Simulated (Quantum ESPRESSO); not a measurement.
# GaAs, zinc blende or diamond type, strained in the (001) plane, stepped through biaxial strain in the plane, part 2 of 6

Wanted: a table for GaAs, zinc blende or diamond type, strained in the (001) plane against biaxial strain in the plane, and what can be fitted to it.

Quantum ESPRESSO 7.5; plane-wave DFT, PBE, GBRV ultrasoft pseudopotentials.

So far. Step 2 (Variable-cell relaxation of the reference):  The last row is no step: it is a fresh SCF in the final cell with a new plane-wave basis, +0 meV from the row before.

### Step 3. Variable-cell relaxation, -4 %

What the set-up leaves free in this member is relaxed.

File m0.relax.in:

```
&control
  prefix = 'm0.relax'
  outdir = './out'
  pseudo_dir = './pseudo'
  nstep = 40
  forc_conv_thr = 0.001
  calculation = 'vc-relax'
/
&system
  ibrav = 0
  nat = 4
  ntyp = 2
  ecutwfc = 50
  ecutrho = 250
  occupations = 'fixed'
/
&electrons
  conv_thr = 1e-10
  mixing_beta = 0.6
  electron_maxstep = 120
/
&ions
/
&cell
  cell_dofree = 'z'
  press_conv_thr = 0.3
/
ATOMIC_SPECIES
  Ga  69.7230  ga_pbe_v1.4.uspp.F.UPF
  As  74.9216  as_pbe_v1.uspp.F.UPF
CELL_PARAMETERS angstrom
  3.90574076448000 0.00000000000000 0.00000000000000
  0.00000000000000 3.90574076448000 0.00000000000000
  0.00000000000000 0.00000000000000 5.73360483900000
ATOMIC_POSITIONS crystal
  Ga  0.000000000000 0.000000000000 0.000000000000
  As  0.500000000000 0.000000000000 0.250000001500
  Ga  0.500000000000 0.500000000000 0.500000000000
  As  0.000000000000 0.500000000000 0.749999998500
K_POINTS automatic
  6 6 6 0 0 0
```

The run is started by

```
OMP_NUM_THREADS=1 mpirun -n 4 pw.x -nk 4 -in m0.relax.in > m0.relax.out
```

Output:

```text
[banner, memory and clock lines left out]
Program PWSCF v.7.5 starts
[citation notice left out]

[...]
Message from routine setup:
[...]
bravais-lattice index     =            0
     lattice parameter (alat)  =       7.3808  a.u.
     unit-cell volume          =     590.2435 (a.u.)^3
     number of atoms/cell      =            4
     number of atomic types    =            2
     number of electrons       =        48.00
     number of Kohn-Sham states=           24
     kinetic-energy cutoff     =      50.0000  Ry
     charge density cutoff     =     250.0000  Ry
     scf convergence threshold =      1.0E-10
     mixing beta               =       0.6000
     number of iterations used =            8  plain     mixing
     energy convergence thresh.=      1.0E-04
     force convergence thresh. =      1.0E-03
     press convergence thresh. =      3.0E-01
     Exchange-correlation= SLA  PW   PBE  PBE
                           (   1   4   3   4   0   0   0)
     nstep                     =           40

[...]
PseudoPot. # 1 for Ga read from file:
     ./pseudo/ga_pbe_v1.4.uspp.F.UPF
     Pseudo is Ultrasoft + core correction, Zval = 19.0
     Generated by new atomic code, or converted to UPF format
     Using radial grid of  871 points,  6 beta functions with:
                l(1) =   0
                l(2) =   0
                l(3) =   1
                l(4) =   1
                l(5) =   2
                l(6) =   2
     Q(r) pseudized with  8 coefficients,  rinner =    1.250   1.250   1.250
                                                       1.250   1.250

     PseudoPot. # 2 for As read from file:
     ./pseudo/as_pbe_v1.uspp.F.UPF
     Pseudo is Ultrasoft + core correction, Zval =  5.0
     Generated by new atomic code, or converted to UPF format
     Using radial grid of  875 points,  6 beta functions with:
                l(1) =   0
                l(2) =   0
                l(3) =   1
                l(4) =   1
                l(5) =   2
                l(6) =   2
     Q(r) pseudized with  8 coefficients,  rinner =    1.300   1.300   1.300
                                                       1.300   1.300

     atomic species   valence    mass     pseudopotential
     Ga               19.00    69.72300     Ga( 1.00)
     As                5.00    74.92160     As( 1.00)

      8 Sym. Ops. (no inversion) found

[...]
number of k points=    40
[...]
Dense  grid:    39411 G-vectors     FFT dimensions: (  40,  40,  60)

     Smooth grid:    28253 G-vectors     FFT dimensions: (  36,  36,  50)

     Initial potential from superposition of free atoms

     starting charge      45.9995, renormalised to      48.0000
     Starting wfcs are   32 randomized atomic wfcs

     per-process dynamical memory:    61.1 Mb

     Self-consistent Calculation

     iteration #  1     ecut=    50.00 Ry     beta= 0.60
     Davidson diagonalization with overlap
     ethr =  1.00E-02,  avg # of iterations =  3.1

     total energy              =    -904.21111173 Ry
     estimated scf accuracy    <      12.37521270 Ry

     iteration #  2     ecut=    50.00 Ry     beta= 0.60
[...]
total energy              =    -910.58527751 Ry
     estimated scf accuracy    <       7.11988439 Ry

     iteration #  3     ecut=    50.00 Ry     beta= 0.60
[...]
total energy              =    -911.22499881 Ry
     estimated scf accuracy    <       0.51455445 Ry

     iteration #  4     ecut=    50.00 Ry     beta= 0.60
[...]
total energy              =    -911.31275274 Ry
     estimated scf accuracy    <       0.02242953 Ry

     iteration #  5     ecut=    50.00 Ry     beta= 0.60
[...]
total energy              =    -911.32156832 Ry
     estimated scf accuracy    <       0.00039071 Ry

     iteration #  6     ecut=    50.00 Ry     beta= 0.60
[...]
total energy              =    -911.32166773 Ry
     estimated scf accuracy    <       0.00023958 Ry

[...]
iteration # 12     ecut=    50.00 Ry     beta= 0.60
[...]
total energy              =    -911.32177746 Ry
     estimated scf accuracy    <          1.9E-09 Ry

     iteration # 13     ecut=    50.00 Ry     beta= 0.60
[...]
total energy              =    -911.32177746 Ry
     estimated scf accuracy    <          1.0E-09 Ry

     iteration # 14     ecut=    50.00 Ry     beta= 0.60
[...]
total energy              =    -911.32177746 Ry
     estimated scf accuracy    <          1.3E-10 Ry

     iteration # 15     ecut=    50.00 Ry     beta= 0.60
[...]
End of self-consistent calculation

          k = 0.0000 0.0000 0.0000 (  3517 PWs)   bands (ev):

   -86.6575 -86.6575 -86.6574 -86.6574 -86.6508 -86.6508  -7.2158  -7.0960
    -7.0892  -7.0892  -7.0350  -7.0350  -7.0292  -7.0041  -7.0037  -6.9913
    -5.2572  -2.6993   0.5791   5.0941   5.0941   7.5546   7.7896   7.7896

          k = 0.0000 0.0000 0.1135 (  3549 PWs)   bands (ev):

   -86.6575 -86.6575 -86.6575 -86.6575 -86.6509 -86.6507  -7.2098  -7.1076
    -7.0857  -7.0857  -7.0388  -7.0388  -7.0272  -7.0046  -7.0033  -6.9922
    -5.1470  -3.0275   1.0501   5.2082   5.2082   6.3875   7.4476   7.4476

[...]
highest occupied level (ev):     7.7896

!    total energy              =    -911.32177746 Ry
     estimated scf accuracy    <          4.7E-11 Ry

     The total energy is the sum of the following terms:
     one-electron contribution =    -807.53982861 Ry
     hartree contribution      =     420.38141070 Ry
     xc contribution           =    -160.38664025 Ry
     ewald contribution        =    -363.77671930 Ry

     convergence has been achieved in  15 iterations

     Forces acting on atoms (cartesian axes, Ry/au):

     atom    1 type  1   force =     0.00000000    0.00000000    0.00000000
     atom    2 type  2   force =     0.00000000    0.00000000   -0.00000011
     atom    3 type  1   force =     0.00000000    0.00000000    0.00000000
     atom    4 type  2   force =     0.00000000    0.00000000    0.00000011

     Total force =     0.000000     Total SCF correction =     0.000003
     SCF correction compared to forces is large: reduce conv_thr to get better values

     Computing stress (Cartesian axis) and pressure

          total   stress  (Ry/bohr**3)                   (kbar)     P=       61.00
   0.00047398   0.00000000   0.00000000           69.72        0.00        0.00
   0.00000000   0.00047398   0.00000000            0.00       69.72        0.00
   0.00000000   0.00000000   0.00029611            0.00        0.00       43.56

     BFGS Geometry Optimization
     Energy error            =      1.3E-03 Ry
     Gradient error          =      1.1E-07 Ry/Bohr
     Cell gradient error     =      4.4E+01 kbar

     number of scf cycles    =   1
     number of bfgs steps    =   0

     enthalpy           new  =    -911.3217774580 Ry

     new trust radius        =       0.0359693570 bohr
     new conv_thr            =            1.0E-10 Ry

     new unit-cell volume =    594.61283 a.u.^3 (    88.11253 Ang^3 )
     density =      5.45185 g/cm^3

CELL_PARAMETERS (angstrom)
   3.905740764   0.000000000   0.000000000
   0.000000000   3.905740764   0.000000000
   0.000000000   0.000000000   5.776048696

ATOMIC_POSITIONS (crystal)
Ga               0.0000000000        0.0000000000        0.0000000000
As               0.5000000000        0.0000000000        0.2499999915
Ga               0.5000000000        0.5000000000        0.5000000000
As               0.0000000000        0.5000000000        0.7500000085

[...]
NEW-OLD atomic charge density approx. for the potential
     New effective cutoffs (rho, wfc):  249.63   49.98

     per-process dynamical memory:    90.3 Mb

[...]
!    total energy              =    -911.32291700 Ry
[...]
Total force =     0.000000     Total SCF correction =     0.000001
[...]
number of bfgs steps    =   1
[...]
new trust radius        =       0.0537554360 bohr
[...]
!    total energy              =    -911.32406709 Ry
[...]
Total force =     0.000000     Total SCF correction =     0.000000
[...]
number of bfgs steps    =   2
[...]
new trust radius        =       0.0660878296 bohr
[...]
!    total energy              =    -911.32458710 Ry
[...]
Total force =     0.000000     Total SCF correction =     0.000000
[...]
number of bfgs steps    =   3
[...]
new trust radius        =       0.0021873215 bohr
[...]
!    total energy              =    -911.32458766 Ry
[...]
Total force =     0.000000     Total SCF correction =     0.000000
[...]
Self-consistent Calculation

     iteration #  1     ecut=    50.00 Ry     beta= 0.60
     Davidson diagonalization with overlap
     c_bands:  2 eigenvalues not converged
     ethr =  1.00E-06,  avg # of iterations = 13.3

     total energy              =    -902.68589891 Ry
     estimated scf accuracy    <      14.33645094 Ry

[...]
iteration # 17     ecut=    50.00 Ry     beta= 0.60
[...]
End of self-consistent calculation

          k = 0.0000 0.0000 0.0000 (  3693 PWs)   bands (ev):

   -87.0350 -87.0350 -87.0350 -87.0350 -87.0215 -87.0214  -7.5608  -7.4606
    -7.4470  -7.4470  -7.4006  -7.4006  -7.3905  -7.3750  -7.3723  -7.3650
    -5.4289  -3.0945   0.2014   4.9439   4.9439   6.9966   7.4434   7.4434

          k = 0.0000 0.0000 0.1099 (  3649 PWs)   bands (ev):

   -87.0349 -87.0349 -87.0349 -87.0349 -87.0215 -87.0213  -7.5556  -7.4699
    -7.4440  -7.4440  -7.4038  -7.4038  -7.3889  -7.3743  -7.3727  -7.3657
    -5.3281  -3.3871   0.6372   5.0501   5.0501   5.8102   7.1295   7.1295

[...]
highest occupied level (ev):     7.4434

!    total energy              =    -911.32487603 Ry
     estimated scf accuracy    <          2.4E-13 Ry

     The total energy is the sum of the following terms:
     one-electron contribution =    -813.97173669 Ry
     hartree contribution      =     422.93956503 Ry
     xc contribution           =    -160.30953456 Ry
     ewald contribution        =    -359.98316981 Ry

     convergence has been achieved in  17 iterations

     Forces acting on atoms (cartesian axes, Ry/au):

     atom    1 type  1   force =     0.00000000    0.00000000    0.00000000
     atom    2 type  2   force =     0.00000000    0.00000000    0.00000003
     atom    3 type  1   force =     0.00000000    0.00000000    0.00000000
     atom    4 type  2   force =     0.00000000    0.00000000   -0.00000003

     Total force =     0.000000     Total SCF correction =     0.000000
     SCF correction compared to forces is large: reduce conv_thr to get better values

     Computing stress (Cartesian axis) and pressure

          total   stress  (Ry/bohr**3)                   (kbar)     P=       33.75
   0.00034064  -0.00000000   0.00000000           50.11       -0.00        0.00
  -0.00000000   0.00034064   0.00000000           -0.00       50.11        0.00
   0.00000000   0.00000000   0.00000702            0.00        0.00        1.03

[...]
```

Elapsed: 1.7 min, on 4 MPI ranks of Arm Neoverse V2, shared host; peak memory 0.46 GiB.

Step by step:

| step | energy less that of the first step (eV) | largest force (eV/Å) | volume (Å³) |
| --- | --- | --- | --- |
| 1 | 0.0000 | 0.0000 | 87.47 |
| 2 | -0.0155 | 0.0000 | 88.11 |
| 3 | -0.0312 | 0.0000 | 89.08 |
| 4 | -0.0382 | 0.0000 | 90.28 |
| 5 | -0.0382 | 0.0000 | 90.32 |
| 6 | -0.0422 | 0.0000 | 90.32 |

```csv
"conventional cell, symmetrised",before,after,change
a (Å),3.906,3.906,-0.0 %
b (Å),3.906,3.906,-0.0 %
c (Å),5.734,5.921,+3.3 %
volume (Å³/atom),21.87,22.58,+3.3 %
```

The relaxed structure:

```cif
data_structure
_symmetry_space_group_name_H-M 'P 1'
_symmetry_Int_Tables_number 1
_cell_length_a 3.9057
_cell_length_b 3.9057
_cell_length_c 5.9210
_cell_angle_alpha 90.000
_cell_angle_beta 90.000
_cell_angle_gamma 90.000
_cell_volume 90.32
loop_
_atom_site_label
_atom_site_type_symbol
_atom_site_fract_x
_atom_site_fract_y
_atom_site_fract_z
_atom_site_occupancy
Ga1 Ga 0.00000 0.00000 0.00000 1
As2 As 0.50000 0.00000 0.25000 1
Ga3 Ga 0.50000 0.50000 0.50000 1
As4 As 0.00000 0.50000 0.75000 1
```

 The last row is no step: it is a fresh SCF in the final cell with a new plane-wave basis, -4 meV from the row before.

Numbers from this step:

- free energy: -12399.2066 eV
- valence top, on the run's zero: 7.443 eV

### Step 4. SCF with pw.x, -4 %

The self-consistent run of this member.

File m0.scf.in:

```
&control
  prefix = 'm0.scf'
  outdir = './out'
  pseudo_dir = './pseudo'
  calculation = 'scf'
  tprnfor = .true.
/
&system
  ibrav = 0
  nat = 4
  ntyp = 2
  ecutwfc = 40
  ecutrho = 200
  occupations = 'fixed'
  nbnd = 28
/
&electrons
  conv_thr = 1e-09
  mixing_beta = 0.6
  electron_maxstep = 120
/
ATOMIC_SPECIES
  Ga  69.7230  ga_pbe_v1.4.uspp.F.UPF
  As  74.9216  as_pbe_v1.uspp.F.UPF
CELL_PARAMETERS angstrom
  3.90574076400000 0.00000000000000 0.00000000000000
  0.00000000000000 3.90574076400000 0.00000000000000
  0.00000000000000 0.00000000000000 5.92103875600000
ATOMIC_POSITIONS crystal
  Ga  0.000000000000 0.000000000000 0.000000000000
  As  0.500000000000 0.000000000000 0.250000001700
  Ga  0.500000000000 0.500000000000 0.500000000000
  As  0.000000000000 0.500000000000 0.749999998300
K_POINTS automatic
  6 6 6 0 0 0
```

The run is started by

```
OMP_NUM_THREADS=1 mpirun -n 4 pw.x -nk 4 -in m0.scf.in > m0.scf.out
```

Output:

```text
[banner, memory and clock lines left out]
Program PWSCF v.7.5 starts
[citation notice left out]

[...]
Message from routine setup:
[...]
bravais-lattice index     =            0
     lattice parameter (alat)  =       7.3808  a.u.
     unit-cell volume          =     609.5388 (a.u.)^3
     number of atoms/cell      =            4
     number of atomic types    =            2
     number of electrons       =        48.00
     number of Kohn-Sham states=           28
     kinetic-energy cutoff     =      40.0000  Ry
     charge density cutoff     =     200.0000  Ry
     scf convergence threshold =      1.0E-09
     mixing beta               =       0.6000
     number of iterations used =            8  plain     mixing
     Exchange-correlation= SLA  PW   PBE  PBE
                           (   1   4   3   4   0   0   0)

[...]
PseudoPot. # 1 for Ga read from file:
     ./pseudo/ga_pbe_v1.4.uspp.F.UPF
     Pseudo is Ultrasoft + core correction, Zval = 19.0
     Generated by new atomic code, or converted to UPF format
     Using radial grid of  871 points,  6 beta functions with:
                l(1) =   0
                l(2) =   0
                l(3) =   1
                l(4) =   1
                l(5) =   2
                l(6) =   2
     Q(r) pseudized with  8 coefficients,  rinner =    1.250   1.250   1.250
                                                       1.250   1.250

     PseudoPot. # 2 for As read from file:
     ./pseudo/as_pbe_v1.uspp.F.UPF
     Pseudo is Ultrasoft + core correction, Zval =  5.0
     Generated by new atomic code, or converted to UPF format
     Using radial grid of  875 points,  6 beta functions with:
                l(1) =   0
                l(2) =   0
                l(3) =   1
                l(4) =   1
                l(5) =   2
                l(6) =   2
     Q(r) pseudized with  8 coefficients,  rinner =    1.300   1.300   1.300
                                                       1.300   1.300

     atomic species   valence    mass     pseudopotential
     Ga               19.00    69.72300     Ga( 1.00)
     As                5.00    74.92160     As( 1.00)

      8 Sym. Ops. (no inversion) found

[...]
number of k points=    40
[...]
Dense  grid:    29199 G-vectors     FFT dimensions: (  36,  36,  54)

     Smooth grid:    20725 G-vectors     FFT dimensions: (  30,  30,  45)

     Initial potential from superposition of free atoms

     starting charge      45.9995, renormalised to      48.0000
     Starting wfcs are   32 randomized atomic wfcs

     per-process dynamical memory:    45.4 Mb

     Self-consistent Calculation

     iteration #  1     ecut=    40.00 Ry     beta= 0.60
     Davidson diagonalization with overlap
     ethr =  1.00E-02,  avg # of iterations =  3.4

     total energy              =    -903.80116732 Ry
     estimated scf accuracy    <      12.89181445 Ry

     iteration #  2     ecut=    40.00 Ry     beta= 0.60
[...]
total energy              =    -910.51210681 Ry
     estimated scf accuracy    <       7.75205975 Ry

     iteration #  3     ecut=    40.00 Ry     beta= 0.60
[...]
total energy              =    -911.30051172 Ry
     estimated scf accuracy    <       0.52874202 Ry

     iteration #  4     ecut=    40.00 Ry     beta= 0.60
[...]
total energy              =    -911.29517714 Ry
     estimated scf accuracy    <       0.09380288 Ry

     iteration #  5     ecut=    40.00 Ry     beta= 0.60
[...]
total energy              =    -911.31897641 Ry
     estimated scf accuracy    <       0.00019784 Ry

     iteration #  6     ecut=    40.00 Ry     beta= 0.60
[...]
total energy              =    -911.31938853 Ry
     estimated scf accuracy    <       0.00011267 Ry

[...]
iteration #  9     ecut=    40.00 Ry     beta= 0.60
[...]
total energy              =    -911.31938924 Ry
     estimated scf accuracy    <       0.00000132 Ry

     iteration # 10     ecut=    40.00 Ry     beta= 0.60
[...]
total energy              =    -911.31938958 Ry
     estimated scf accuracy    <          5.0E-09 Ry

     iteration # 11     ecut=    40.00 Ry     beta= 0.60
[...]
total energy              =    -911.31938963 Ry
     estimated scf accuracy    <       0.00000002 Ry

     iteration # 12     ecut=    40.00 Ry     beta= 0.60
[...]
End of self-consistent calculation

          k = 0.0000 0.0000 0.0000 (  2607 PWs)   bands (ev):

   -87.0240 -87.0240 -87.0238 -87.0238 -87.0105 -87.0102  -7.5572  -7.4568
    -7.4433  -7.4433  -7.3968  -7.3968  -7.3866  -7.3711  -7.3685  -7.3612
    -5.4288  -3.0936   0.2010   4.9446   4.9446   6.9974   7.4442   7.4442
     7.7805   9.0680   9.3908  10.9991

          k = 0.0000 0.0000 0.1099 (  2643 PWs)   bands (ev):

   -87.0241 -87.0241 -87.0240 -87.0240 -87.0107 -87.0105  -7.5521  -7.4662
    -7.4403  -7.4403  -7.4001  -7.4001  -7.3851  -7.3705  -7.3688  -7.3619
    -5.3279  -3.3864   0.6369   5.0507   5.0507   5.8105   7.1303   7.1303
     8.9403   9.0916   9.6072  10.8750

[...]
highest occupied, lowest unoccupied level (ev):     7.4442    7.7805

!    total energy              =    -911.31938963 Ry
     estimated scf accuracy    <          2.0E-10 Ry

     The total energy is the sum of the following terms:
     one-electron contribution =    -813.97385582 Ry
     hartree contribution      =     422.95041313 Ry
     xc contribution           =    -160.31277710 Ry
     ewald contribution        =    -359.98316985 Ry

     convergence has been achieved in  12 iterations

     Forces acting on atoms (cartesian axes, Ry/au):

     atom    1 type  1   force =     0.00000000    0.00000000    0.00000000
     atom    2 type  2   force =     0.00000000    0.00000000   -0.00000002
     atom    3 type  1   force =     0.00000000    0.00000000    0.00000000
     atom    4 type  2   force =     0.00000000    0.00000000    0.00000002

     Total force =     0.000000     Total SCF correction =     0.000002
     SCF correction compared to forces is large: reduce conv_thr to get better values

[...]
```

It took 15 s on 4 MPI ranks; peak memory 0.37 GiB; 60 s of CPU time.

Numbers from this step:

* free energy: -12399.1320 eV
* valence top, on the run's zero: 7.444 eV
* conduction bottom, on the run's zero: 7.780 eV
* gap by band count: 0.3362 eV

(Continued in part 3 of 6.)

[Logs are printed without paths, hosts, clocks, repeated set-up lines and the standing remarks that a program may print on its own settings, such as how far it seeks lower states.]

[Hosts, paths, dates, database ids (printed as entryN), source tags and the programs' standing remarks are cut or masked in the printed files.]

[Maps of the electrostatic potential energy from the unnamed code leave out the sawtooth potential of an applied field or a dipole correction, so their vacuum need not be flat; planar profiles and work functions include it.]
